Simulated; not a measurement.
Records of electronic-structure calculations.

```json
{"subject": "Hf2CF2 monolayer: from the cell to its phonons", "lattice_ang": [[3.2346, -0.0, 0.0], [-1.6173, 2.8013, -0.0], [0.0, -0.0, 33.2]], "atoms": [["C", 1.0, 0.0, 0.3012], ["Hf", 0.3333, 0.6667, 0.3372], ["Hf", 0.6667, 0.3333, 0.2652], ["F", 0.6667, 0.3333, 0.3774], ["F", 0.3333, 0.6667, 0.225]], "method": "DFT PBEsol, scalar-relativistic, plane waves, PAW; PAW set soft_1", "program": "unnamed code", "settings_of_one_run": "cutoff 420 eV, 12×12×1 k-mesh, 4×4×1 q-mesh, Methfessel-Paxton occupations, smearing width 0.2 eV, PAW set soft 1", "cost": "5 runs, 25 min in all on 4 threads of Arm Neoverse V2, shared host (the runs of this entry)", "notes": "Values taken over the cell’s volume include its vacuum. The program’s warnings: bands unlocked at the loops exit, eigensolver not converged and symmetry narrowed by fft grid. With no gap, or one that is small against the smearing, the frequencies hang on the k mesh and the smearing, most of all near Kohn anomalies. In a sheet or slab the interpolated bending branch near Γ is rough, since the rotational sum rule isn’t imposed. Spin-orbit coupling is left out, which can matter for the heavy elements here. The PAW files were made for PBE and serve the other functionals too. A phonon run warned that its eigensolver left some bands unconverged in a pass. The starting cell was built on a prototype and not taken from a measurement. These are harmonic frequencies at zero temperature: anharmonic shifts, linewidths and thermal expansion are left out.", "results": {"space_group_after_relaxation_within_0p01_a": "P-3m1", "area_per_atom": "1.81 Å²", "electronic_character": "no gap on this mesh", "highest_optical_mode_at_the_zone_centre_no_lo_to_term": "686 cm⁻¹", "lowest_optical_zone_centre_mode": "134 cm⁻¹", "lowest_mode_on_the_q_mesh_acoustic_modes_at_gamma_apart": "50.7 cm⁻¹", "highest_frequency_on_the_path_or_at_a_solved_wavevector": "694 cm⁻¹", "imaginary_modes_on_the_4x4x1_q_mesh": "none"}}
```

[Logs are printed without paths, hosts, clocks, repeated set-up lines and the standing remarks that a program may print on its own settings, such as how far it seeks lower states.]

[Hosts, paths, dates, database ids (printed as entryN), source tags and the programs' standing remarks are cut or masked in the printed files.]
